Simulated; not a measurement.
### Simulated STM of Pd(111)-(2x2)-Bi, hcp site

The cell holds 17 atoms: 16 Pd and 1 Bi. Cell: a = 5.501 Å, b = 5.501 Å, c = 26.196 Å, α = 90.0°, β = 90.0°, γ = 60.0°. Vacuum lies along c.

```
method                                                                 : plane-wave DFT, PBE, built-in PAW; Tersoff-Hamann images (and 1 further level or step)
program                                                                : unnamed code
settings of one run                                                    : cutoff 420 eV, 12×12×1 k-mesh, Fermi-Dirac occupations, smearing width 0.05 eV, surface Pd(111)-(2x2)-Bi, hcp site, biases (-0.05, -0.4, -1.2, 0.05, 0.4, 1.2) V, heights (3, 4.5) Å, PAW set soft 2
cost                                                                   : 4 runs, 2.8 min in all on 4 threads of AMD EPYC 9R14 (Zen 4), shared host (the runs of this entry)
notes                                                                  : The program’s warnings: xc potential rough in thin density. Windows of 0.1 eV or less hold few states of the mesh, so their images are sensitive to sampling. The in-plane cell was held at the value typed in, not relaxed. Spin-orbit coupling is left out, which matters for the bands of elements this heavy.
work function                                                          : 3.84 eV
filled states, sample bias -0.05 V, setpoint the mean density at 3 Å   : corrugation 0.85 Å, highest over Bi
filled states, sample bias -0.05 V, setpoint the mean density at 4.5 Å : corrugation 0.49 Å, highest over Bi
filled states, sample bias -0.4 V, setpoint the mean density at 3 Å    : corrugation 1.2 Å, highest over Bi
filled states, sample bias -0.4 V, setpoint the mean density at 4.5 Å  : corrugation 0.62 Å, highest over Bi
filled states, sample bias -1.2 V, setpoint the mean density at 3 Å    : corrugation 1.1 Å, highest over Bi
filled states, sample bias -1.2 V, setpoint the mean density at 4.5 Å  : corrugation 0.58 Å, highest over Bi
empty states, sample bias +0.05 V, setpoint the mean density at 3 Å    : corrugation 0.94 Å, highest over Bi
empty states, sample bias +0.05 V, setpoint the mean density at 4.5 Å  : corrugation 0.54 Å, highest over Bi
empty states, sample bias +0.4 V, setpoint the mean density at 3 Å     : corrugation 0.84 Å, highest over Bi
empty states, sample bias +0.4 V, setpoint the mean density at 4.5 Å   : corrugation 0.36 Å, highest over Bi
empty states, sample bias +1.2 V, setpoint the mean density at 3 Å     : corrugation 1.0 Å, highest over Bi
empty states, sample bias +1.2 V, setpoint the mean density at 4.5 Å   : corrugation 0.44 Å, highest over Bi
```

The bright spots lie over Bi in the filled states and over Bi in the empty states, with corrugations from 0.36 to 1.2 Å. Between 3 and 5 Å the density falls as exp(−2κz) with κ from 0.98 to 1.16 Å⁻¹, so the current drops by a factor of 7.0 to 10 per ångström.

[Logs are printed without paths, hosts, clocks, repeated set-up lines and the standing remarks that a program may print on its own settings, such as how far it seeks lower states.]

[Hosts, paths, dates, database ids (printed as entryN), source tags and the programs' standing remarks are cut or masked in the printed files.]
